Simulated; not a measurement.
# Simulated STM of Ni(100)-p(2x2)-Sb, hollow site, part 2 of 3

What would an STM show on Ni(100)-p(2x2)-Sb, hollow site at several biases?

Plane-wave DFT, PBE, built-in PAW (the session's first sound run).

So far. Step 2 (Relaxation): The work function of the upper face is 4.56 eV.

### Step 3. Band densities for the images

This step: plane-wave DFT, PBE, built-in PAW; Tersoff-Hamann images.

In the Tersoff-Hamann model the current follows the density of the states between the Fermi level and the bias, at the tip's place. That density is a faint tail, so the mesh is dense, empty bands are added and converged tightly, and narrow windows give the spectrum.

input.yaml reads:

```yaml
crystal:
  lattice:
    - [4.9780317396, 0.0, 0.0]
    - [0.0, 4.9780317396, 0.0]
    - [0.0, 0.0, 24.3038517732]
  atoms:
    - { symbol: Ni, position: [0.25, 0.25, 0.3497388019], spin: 0.7 }
    - { symbol: Ni, position: [0.25, 0.75, 0.3497388019], spin: 0.7 }
    - { symbol: Ni, position: [0.75, 0.25, 0.3497388019], spin: 0.7 }
    - { symbol: Ni, position: [0.75, 0.75, 0.3497388019], spin: 0.7 }
    - { symbol: Ni, position: [0.0, 0.0, 0.4221553067], spin: 0.7 }
    - { symbol: Ni, position: [0.0, 0.5, 0.4221553067], spin: 0.7 }
    - { symbol: Ni, position: [0.5, 0.0, 0.4221553067], spin: 0.7 }
    - { symbol: Ni, position: [0.5, 0.5, 0.4221553067], spin: 0.7 }
    - { symbol: Ni, position: [0.25, 0.25, 0.4949513014], spin: 0.7 }
    - { symbol: Ni, position: [0.25, 0.75, 0.4954818894], spin: 0.7 }
    - { symbol: Ni, position: [0.75, 0.25, 0.4954818894], spin: 0.7 }
    - { symbol: Ni, position: [0.75, 0.75, 0.4940515988], spin: 0.7 }
    - { symbol: Ni, position: [-0.0046323278, -0.0046323278, 0.5664529916], spin: 0.7 }
    - { symbol: Ni, position: [-0.0046323278, 0.5046323278, 0.5664529916], spin: 0.7 }
    - { symbol: Ni, position: [0.5046323278, -0.0046323278, 0.5664529916], spin: 0.7 }
    - { symbol: Ni, position: [0.5046323278, 0.5046323278, 0.5664529916], spin: 0.7 }
    - { symbol: Sb, position: [0.25, 0.25, 0.6394368606] }
magnetization:
  spin_polarized: true
kpoints:
  mp_grid: { grid: [12, 12, 1] }
hamiltonian:
  xc: pbe
scf:
  occupations: { method: fermi_dirac, width: 0.05 }
  convergence: { dr2_threshold: 1.0e-09 }
  n_extra_bands: 33
efield:
  axis: 3
  dipole_correction: true
  ramp_position: 0.97
  ramp_width: 0.06
output:
  band_densities:
    - { e_range: [-0.1, 0] }
    - { e_range: [-0.5, 0] }
    - { e_range: [-1.0, 0] }
    - { e_range: [0, 0.1] }
    - { e_range: [0, 0.5] }
    - { e_range: [0, 1.0] }
    - { e_range: [-2.0, -1.8] }
    - { e_range: [-1.8, -1.6] }
    - { e_range: [-1.6, -1.4] }
    - { e_range: [-1.4, -1.2] }
    - { e_range: [-1.2, -1.0] }
    - { e_range: [-1.0, -0.8] }
    - { e_range: [-0.8, -0.6] }
    - { e_range: [-0.6, -0.4] }
    - { e_range: [-0.4, -0.2] }
    - { e_range: [-0.2, 0.0] }
    - { e_range: [0.0, 0.2] }
    - { e_range: [0.2, 0.4] }
    - { e_range: [0.4, 0.6] }
    - { e_range: [0.6, 0.8] }
    - { e_range: [0.8, 1.0] }
    - { e_range: [1.0, 1.2] }
    - { e_range: [1.2, 1.4] }
    - { e_range: [1.4, 1.6] }
    - { e_range: [1.6, 1.8] }
    - { e_range: [1.8, 2.0] }
  band_residual_tolerance: 0.0001
  dos: { projected: true, e_range: [-5, 4] }
  write_potential: true
  write_density: true
  volumetric_format: npy
```

Command:

```bash
> dft run input.yaml --threads 4 --pin off --max-ram 12288MiB --backend cpu --events-out ev --progress --plain --runs-dir out
```

Numbers of over 12 decimals in the logs are rounded to 6 here.

The log of the run:

```text
Warning: the band count 185 (scf.n_extra_bands) hosts the net moment |M| = 11.2000 μB (N_el = 303) but caps the reachable moment at 2·n_bands − N_el = 67.0000 μB, below the 189 bands that the automatic rule leaves for it — a moment growing past the seed, or the majority channel's smearing tail, pins there with fewer empty majority states than that count leaves; raise or omit scf.n_extra_bands unless the cap is intended
[...]
Crystal: 17 atoms, lattice volume = 602.269 Å³
Basis set: ecut = 420 eV, 11845 PW (Γ)
Bands: 185, of which v1, the nominal top of the filled ones, is band 152 counted from 1 (151 counted from 0)
Symmetry: 8 space group operations
k-points: 28 of 144
[...]
Starting moments: Σ|m| = 11.2 μB on 16 of 17 sites
[...]
SCF iter   1: F=—  HF=-99898.684857 eV  |F-HF|=—  |Δ(HF+E_count)|=         —  Δρ=2.62e-2 (↑1.88e-2 ↓2.62e-2)  dr2=2.20e1  dr2_m=1.91e0  M=12.157 μB ∫|m|=12.883 μB  β_m=1.00  ethr=3.10e-3  p=0.000 e·Å  D=3.30e-6 V/Å  ΔV_dip=-0.00 eV  dr2_dipole=7.28e-1  V_vac-E_F(+/−)=7.01/7.01 eV  ⟨swp⟩=10.2  Hψ=52128  notcnv=0  defer=511
[...]
SCF iter  19: F=-99914.929856 eV  HF=-99914.929856 eV  |F-HF|=2.91e-11  |Δ(HF+E_count)|=  4.37e-10  Δρ=8.81e-8 (↑4.90e-8 ↓8.81e-8)  dr2=6.37e-11  dr2_m=6.78e-12  M=9.632 μB ∫|m|=11.073 μB  ethr=1.00e-12  p=0.047 e·Å  D=1.42e-2 V/Å  ΔV_dip=-0.35 eV  dr2_dipole=1.21e-12  V_vac-E_F(+/−)=4.56/4.91 eV  ⟨swp⟩=16.7  Hψ=44897  notcnv=0
SCF 1 converged in 19 iterations: F = -99914.929856 eV  dr2 = 6.37e-11
[...]
SCF converged after 19 iterations
Magnetization: 9.6316 μB (156.3158 up, 146.6842 down)
Absolute magnetization: 11.0835 μB (∫|ρ↑−ρ↓|, with the PAW one-centre terms)
[...]
Per-site moments (μB) at R_I (Å): [(0.797051, 1.026719), (0.755927, 1.026719), (0.755927, 1.026719), (0.770563, 1.026719), (0.711270, 1.023038), (0.711270, 1.023038), (0.711270, 1.023038), (0.711270, 1.023038), (0.751755, 1.026733), (0.657943, 1.016613), (0.657943, 1.016613), (0.566977, 1.017143), (0.425622, 1.007695), (0.425622, 1.007695), (0.425622, 1.007695), (0.425622, 1.007695), (-0.018128, 1.040268)]
Free energy (F): -99914.929856 eV
[...]
Internal energy: -99914.700770 eV  (E = F + TS)
E sigma→0 (E₀):  -99914.815313 eV
Entropy (-TS):   -0.229086 eV (-13.476 meV/atom)
Fermi energy:    2.609462 eV
Dipole field:    D = 0.014238 V/Å  (p = 0.047390 e·Å, saw-weighted, corrected)
Work function:   Φ+ = 4.5649 eV   Φ− = 4.9110 eV
[...]
--- Band table (eV; the first three rows and the last of 56) ---
  k-point 0 ↑: bands = [... 148 lower, 2.1354, 2.1522, 2.1592, 2.3666, 2.4111, 2.5334, 2.7155, 2.7155, ... 29 higher]
  k-point 1 ↑: bands = [... 148 lower, 2.1012, 2.1151, 2.1517, 2.3005, 2.3709, 2.4897, 2.6138, 2.7812, ... 29 higher]
  k-point 2 ↑: bands = [... 148 lower, 2.0425, 2.0538, 2.0628, 2.1430, 2.2570, 2.3338, 2.3775, 2.6162, ... 29 higher]
  k-point 27 ↓: bands = [... 148 lower, 2.3568, 2.4103, 2.6887, 2.6887, 2.8246, 2.8720, 2.8957, 2.8957, ... 29 higher]
--- Band densities, each state counted as filled ---
  window                                       electrons  max residual (eV)  cut levels
  e_range: [-0.1, 0]                 0.534722 + 2.319444             1.3e-6           0
  e_range: [-0.5, 0]                3.222222 + 12.243056             2.1e-6           0
  e_range: [-1, 0]                 18.673611 + 24.229167             2.1e-6           0
  e_range: [0, 0.1]                  0.444444 + 2.284722             3.4e-6           0
  e_range: [0, 0.5]                  1.722222 + 9.333333             2.2e-5           0
  e_range: [0, 1]                   3.263889 + 11.750000             3.6e-5           0
  e_range: [-2, -1.8]                4.069444 + 3.145833             2.1e-6           0
  e_range: [-1.8, -1.6]              4.687500 + 4.250000             2.1e-6           0
  e_range: [-1.6, -1.4]              4.305556 + 5.388889             1.8e-6           0
  e_range: [-1.4, -1.2]              5.083333 + 3.875000             1.8e-6           0
  e_range: [-1.2, -1]                5.277778 + 4.312500             1.8e-6           0
  e_range: [-1, -0.8]                5.847222 + 4.597222             1.6e-6           0
  e_range: [-0.8, -0.6]              6.597222 + 5.076389             1.5e-6           0
  e_range: [-0.6, -0.4]              4.180556 + 4.652778             1.6e-6           0
  e_range: [-0.4, -0.2]              1.062500 + 4.826389             1.7e-6           0
  e_range: [-0.2, 0]                 0.986111 + 5.076389             2.1e-6           0
  e_range: [0, 0.2]                  0.736111 + 4.423611             6.4e-6           0
  e_range: [0.2, 0.4]                0.534722 + 4.270833             8.6e-6           0
  e_range: [0.4, 0.6]                0.854167 + 1.513889             3.6e-5           0
  e_range: [0.6, 0.8]                0.736111 + 0.513889             3.1e-5           0
  e_range: [0.8, 1]                  0.402778 + 1.027778             3.1e-5           0
  e_range: [1, 1.2]                  0.520833 + 0.777778             1.1e-5           0
  e_range: [1.2, 1.4]                0.604167 + 0.368056             8.9e-6           0
  e_range: [1.4, 1.6]                0.583333 + 0.666667             2.0e-6           0
  e_range: [1.6, 1.8]                0.562500 + 0.861111             9.9e-6           0
  e_range: [1.8, 2]                  0.402778 + 0.500000             3.4e-5           0
```

It took 10 min on 4 threads of Arm Neoverse V1, shared host; peak memory 6.7 GiB.

The column dr2 measures how far the density is from self-consistency, as an energy; F and HF (Harris–Foulkes) agree once it is small.

This step gave:

| Property | Result |
| --- | --- |
| energy at zero smearing | -99914.8153 eV |
| total moment | 9.632 μB |
| work function, upper face | 4.565 eV |
| work function, lower face | 4.911 eV |
| dipole along the normal | 0.04739 e·Å |
| decay constant at -0.1 V | 1.227 Å⁻¹ |
| decay constant at -0.5 V | 1.205 Å⁻¹ |
| decay constant at -1 V | 1.230 Å⁻¹ |
| decay constant at +0.1 V | 1.213 Å⁻¹ |
| decay constant at +0.5 V | 1.129 Å⁻¹ |
| decay constant at +1 V | 1.106 Å⁻¹ |
| step between the vacuum levels | -0.3460 eV |

Tip height over the top atom over a1 and a2. Constant current at the density 9.332e-07 e/Å^3, sample bias +0.1 V, tip polarisation 0.4 along the up spin.

Values in Å, 12 rows by 16 columns, each cell a mean:
```
3.91 3.97 4.02 4.04 4.05 4.04 4.01 3.97 3.90 3.82 3.75 3.69 3.66 3.69 3.75 3.83
3.82 3.89 3.93 3.96 3.97 3.96 3.93 3.88 3.81 3.73 3.66 3.59 3.57 3.60 3.66 3.74
3.76 3.83 3.87 3.90 3.91 3.90 3.87 3.82 3.75 3.67 3.59 3.53 3.51 3.54 3.60 3.68
3.79 3.85 3.90 3.92 3.93 3.92 3.89 3.85 3.78 3.70 3.62 3.56 3.54 3.56 3.63 3.71
3.89 3.95 3.99 4.02 4.03 4.02 3.99 3.95 3.88 3.80 3.72 3.66 3.64 3.67 3.73 3.81
3.98 4.04 4.08 4.11 4.12 4.11 4.08 4.04 3.97 3.89 3.82 3.76 3.74 3.76 3.82 3.90
4.07 4.13 4.17 4.20 4.21 4.20 4.17 4.13 4.06 3.99 3.91 3.85 3.83 3.86 3.92 3.99
4.12 4.18 4.22 4.24 4.25 4.24 4.22 4.17 4.11 4.03 3.96 3.90 3.88 3.91 3.97 4.04
4.14 4.20 4.24 4.27 4.27 4.26 4.24 4.20 4.13 4.06 3.99 3.93 3.91 3.93 3.99 4.07
4.13 4.19 4.23 4.26 4.26 4.26 4.23 4.19 4.12 4.05 3.98 3.92 3.90 3.92 3.98 4.06
4.09 4.14 4.19 4.21 4.22 4.21 4.18 4.14 4.07 4.00 3.93 3.87 3.85 3.87 3.93 4.01
4.02 4.08 4.12 4.15 4.16 4.15 4.12 4.08 4.01 3.93 3.86 3.80 3.78 3.80 3.87 3.94
```
Columns: a1 from 0 to 0.944; rows upwards: a2 from 0 to 0.944.

Tip height over the top atom over a1 and a2. Constant current at the density 5.604e-06 e/Å^3, sample bias -0.5 V, tip polarisation 0.4 along the up spin.

Ten even steps from '_' (3.37 Å) to '@' (4.34 Å):
```
++****########****++==--::::::::--==
==++++********++++==--::........::--
--====++++++++====--::..________..::
----============----::..________..::
----============----::..________..::
--====++++++++====--::..________..::
==++++********++++==--::........::--
++****########****++==--::::::::--==
**######%%%%######**++==--------==++
####%%%%%%%%%%%%####**++==----==++**
##%%%%@@@@@@@@%%%%##**++========++**
##%%@@@@@@@@@@@@%%####**++====++**##
%%%%@@@@@@@@@@@@%%%%##**++====++**##
%%%%@@@@@@@@@@@@%%%%##**++====++**##
##%%@@@@@@@@@@@@%%####**++====++**##
##%%%%@@@@@@@@%%%%##**++========++**
####%%%%%%%%%%%%####**++==----==++**
**######%%%%######**++==--------==++
```
Columns: a1 from 0 to 0.944; rows upwards: a2 from 0 to 0.944.

Tip height over the top atom over a1 and a2. Constant current at the density 9.744e-06 e/Å^3, sample bias -1 V.

Ten even steps from '_' (3.27 Å) to '@' (4.36 Å):
```
++****########****++==--::::::::--==
==++++********++++==--::........::--
--==++++++++++++==--::....____....::
----====++++====----::..________..::
----====++++====----::..________..::
--==++++++++++++==--::....____....::
==++++********++++==--::........::--
++****########****++==--::::::::--==
**####%%%%%%%%####**++==--------==++
####%%%%%%%%%%%%####**++==----==++**
##%%%%@@@@@@@@%%%%##**++++====++++**
%%%%@@@@@@@@@@@@%%%%##**++====++**##
%%%%@@@@@@@@@@@@%%%%##**++++++++**##
%%%%@@@@@@@@@@@@%%%%##**++++++++**##
%%%%@@@@@@@@@@@@%%%%##**++====++**##
##%%%%@@@@@@@@%%%%##**++++====++++**
####%%%%%%%%%%%%####**++==----==++**
**####%%%%%%%%####**++==--------==++
```
Columns: a1 from 0 to 0.944; rows upwards: a2 from 0 to 0.944.

Tip height over the top atom over a1 and a2. Constant current at the density 1.005e-05 e/Å^3, sample bias -1 V, tip polarisation 0.4 along the up spin.

Ten even steps from '0' (3.29 Å) to '9' (4.35 Å):
```
566777766543222234
455666655432111123
345555554321100112
334455443321000012
334455443321000012
345555554321100112
455666655432111123
566777766543222234
677888877654333345
778888887765433456
788999988765544556
889999998876544567
889999998876555567
889999998876555567
889999998876544567
788999988765544556
778888887765433456
677888877654333345
```
Columns: a1 from 0 to 0.944; rows upwards: a2 from 0 to 0.944.

Density over a1 and a2. Constant height 4 Å over the top atom, sample bias -1 V, tip polarisation 0.4 along the up spin.

Ten even steps from '_' (0.26 × 1e-5 e/Å³) to '@' (2.62 × 1e-5 e/Å³):
```
::::----====----::::....________....
....::::::::::::......____________..
......::::::::......________________
__................__________________
__................__________________
......::::::::......________________
....::::::::::::......____________..
::::----====----::::....________....
::--==++++++++==--::::....____....::
--==++********++==--::............::
==++**##%%%%##**++==--::........::--
++**##%%@@@@%%##**++--::::....::::--
++**%%@@@@@@@@%%**++==::::....::::==
++**%%@@@@@@@@%%**++==::::....::::==
++**##%%@@@@%%##**++--::::....::::--
==++**##%%%%##**++==--::........::--
--==++********++==--::............::
::--==++++++++==--::::....____....::
```
Columns: a1 from 0 to 0.944; rows upwards: a2 from 0 to 0.944.

Table of local density of states 4 A over the top atom by energy, zero at the Fermi level; values in e/(Å³ eV):

```
energy (eV)  mean over the cell  over Sb (atom 17)  over Ni (atom 13)
      -1.90              8.3e-6             2.4e-5             7.7e-6
      -1.70              7.3e-6             2.1e-5             6.8e-6
      -1.50              7.2e-6             1.9e-5             6.7e-6
      -1.30              8.2e-6             2.2e-5             7.7e-6
      -1.10              4.9e-6             1.4e-5             4.5e-6
      -0.90              7.3e-6             2.1e-5             6.8e-6
      -0.70              9.2e-6             2.6e-5             8.5e-6
      -0.50              7.9e-6             2.3e-5             7.4e-6
      -0.30              1.1e-5             2.9e-5             1.1e-5
      -0.10              1.3e-5             3.3e-5             1.2e-5
      -0.05              9.8e-6             2.4e-5             9.4e-6
       0.05              9.1e-6             2.0e-5             8.9e-6
       0.10              1.3e-5             2.6e-5             1.3e-5
       0.30              2.0e-5             4.4e-5             1.9e-5
       0.50              2.3e-5             4.8e-5             2.3e-5
       0.70              2.1e-5             4.3e-5             2.1e-5
       0.90              2.4e-5             5.5e-5             2.3e-5
       1.10              2.0e-5             4.6e-5             2.0e-5
       1.30              1.7e-5             3.5e-5             1.6e-5
       1.50              2.4e-5             4.4e-5             2.4e-5
       1.70              5.6e-5             1.1e-4             5.5e-5
       1.90              5.3e-5             1.0e-4             5.2e-5
```

Spin polarisation of the vacuum states at 4 A against energy, zero at the Fermi level:

```
energy (eV)  mean over the cell  over Sb (atom 17)  over Ni (atom 13)
      -1.90               0.377              0.362              0.375
      -1.70             -0.0875             -0.139            -0.0785
      -1.50              -0.456             -0.471             -0.452
      -1.30              -0.446             -0.442             -0.446
      -1.10               0.207              0.228              0.197
      -0.90               0.380              0.395              0.374
      -0.70              0.0814              0.111             0.0757
      -0.50              -0.227             -0.254             -0.222
      -0.30            -0.00342            -0.0866            0.00807
      -0.10               0.163              0.113              0.173
      -0.05               0.281              0.228              0.290
       0.05              0.0709            -0.0379             0.0916
       0.10               0.181             0.0212              0.201
       0.30             -0.0800            -0.0559            -0.0789
       0.50              0.0857              0.175             0.0790
       0.70              0.0614             0.0668             0.0676
       0.90              -0.448             -0.461             -0.446
       1.10            -0.00162              0.199            -0.0261
       1.30               0.275              0.227              0.278
       1.50               0.150             -0.169              0.170
       1.70              0.0933              0.247             0.0786
       1.90              -0.317             -0.434             -0.308
```

States from 0 to 0.5 eV. The planar mean of the window's density by height over the top atom:

```
height over the top atom (Å)  planar mean of the window's density (e/Å³)
                        1.50                                     0.00203
                        1.75                                     0.00123
                        2.00                                      7.3e-4
                        2.25                                      4.3e-4
                        2.50                                      2.5e-4
                        2.75                                      1.4e-4
                        3.00                                      8.3e-5
                        3.25                                      4.8e-5
                        3.50                                      2.7e-5
                        3.75                                      1.5e-5
                        4.00                                      8.8e-6
                        4.25                                      5.0e-6
                        4.50                                      2.8e-6
                        4.75                                      1.6e-6
                        5.00                                      9.1e-7
                        5.25                                      5.2e-7
                        5.50                                      2.9e-7
                        5.75                                      1.7e-7
                        6.00                                      9.5e-8
                        6.25                                      5.4e-8
                        6.50                                      3.1e-8
                        6.75                                      1.8e-8
                        7.00                                      1.0e-8
```

Projected DOS per atom over height of the atomic layer and energy from the Fermi level. Layers: Ni4 Ni4 Ni4 Ni4 Sb from below.

Ten even steps from '0' (0.09 states/eV) to '9' (3.92 states/eV), each cell a mean:
```
00000
00000
00000
00000
00000
00001
00001
00002
11112
44431
63451
97791
96581
76671
64563
56553
34441
35431
23321
13321
01110
00000
```
Columns: height of the atomic layer (Å) from 8.5 to 15.5; rows upwards: energy from the Fermi level (eV) from -4.97 to 3.92.

Site moment by atom:

```
atom  site moment (μB)
 Ni1             0.797
 Ni2             0.756
 Ni3             0.756
 Ni4             0.771
 Ni5             0.711
 Ni6             0.711
 Ni7             0.711
 Ni8             0.711
 Ni9             0.752
Ni10             0.658
Ni11             0.658
Ni12             0.567
Ni13             0.426
Ni14             0.426
Ni15             0.426
Ni16             0.426
Sb17            -0.018
```

Spin density in the ca plane at fractional y = 0.250, with atoms of Ni and Sb within 0.2 Å of it.

Ten even steps from '0' (0.0 e/Å³) to '9' (2.4 e/Å³), each cell a mean:
```
00000000000000000000000000000000000000000000
00000100000000010000000000000000000000000000
00002730000000362000000000000000000000000000
00002730000000362000000000000000000000000000
00000100000000010000000000000000000000000000
00000000000000000000000000000000000000000000
00000000000000000000000000000000000000000000
00000000000000000000000000000000000000000000
00001310000000231000000000000000000000000000
00002940000000492000000000000000000000000000
00001310000000231000000000000000000000000000
00000000000000000000000000000000000000000000
00000000000000000000000000000000000000000000
```
Columns run along c (16.0 Å, from fractional 0.27 to 0.93 of the cell), rows up along a (5.0 Å). Atoms in or near the plane, at fractional coordinates: Ni at (0.35, 0.25), Ni at (0.35, 0.75), Ni at (0.49, 0.25), Ni at (0.50, 0.75), Sb at (0.64, 0.25).

Band density in the ca plane at fractional y = 0.250, with atoms of Ni and Sb within 0.2 Å of it.

Values in Å⁻³, 7 rows by 16 columns, each cell a mean:
```
0.00 0.01 0.01 0.00 0.00 0.01 0.00 0.00 0.00 0.00 0.00 0.00 0.00 0.00 0.00 0.00
0.00 0.13 0.16 0.00 0.01 0.22 0.02 0.00 0.00 0.00 0.00 0.00 0.00 0.00 0.00 0.00
0.00 0.02 0.02 0.00 0.00 0.03 0.00 0.00 0.00 0.00 0.00 0.00 0.00 0.00 0.00 0.00
0.00 0.00 0.00 0.00 0.00 0.00 0.00 0.00 0.00 0.00 0.00 0.00 0.00 0.00 0.00 0.00
0.00 0.06 0.07 0.00 0.00 0.11 0.01 0.00 0.00 0.00 0.00 0.00 0.00 0.00 0.00 0.00
0.00 0.09 0.11 0.00 0.00 0.18 0.01 0.00 0.00 0.00 0.00 0.00 0.00 0.00 0.00 0.00
0.00 0.00 0.00 0.00 0.00 0.01 0.00 0.00 0.00 0.00 0.00 0.00 0.00 0.00 0.00 0.00
```
Columns run along c (16.0 Å, from fractional 0.27 to 0.93 of the cell), rows up along a (5.0 Å). Atoms in or near the plane, at fractional coordinates: Ni at (0.35, 0.25), Ni at (0.35, 0.75), Ni at (0.49, 0.25), Ni at (0.50, 0.75), Sb at (0.64, 0.25).

(Part 2 of 3 ends here.)

[Logs are printed without paths, hosts, clocks, repeated set-up lines and the standing remarks that a program may print on its own settings, such as how far it seeks lower states.]

[Hosts, paths, dates, database ids (printed as entryN), source tags and the programs' standing remarks are cut or masked in the printed files.]
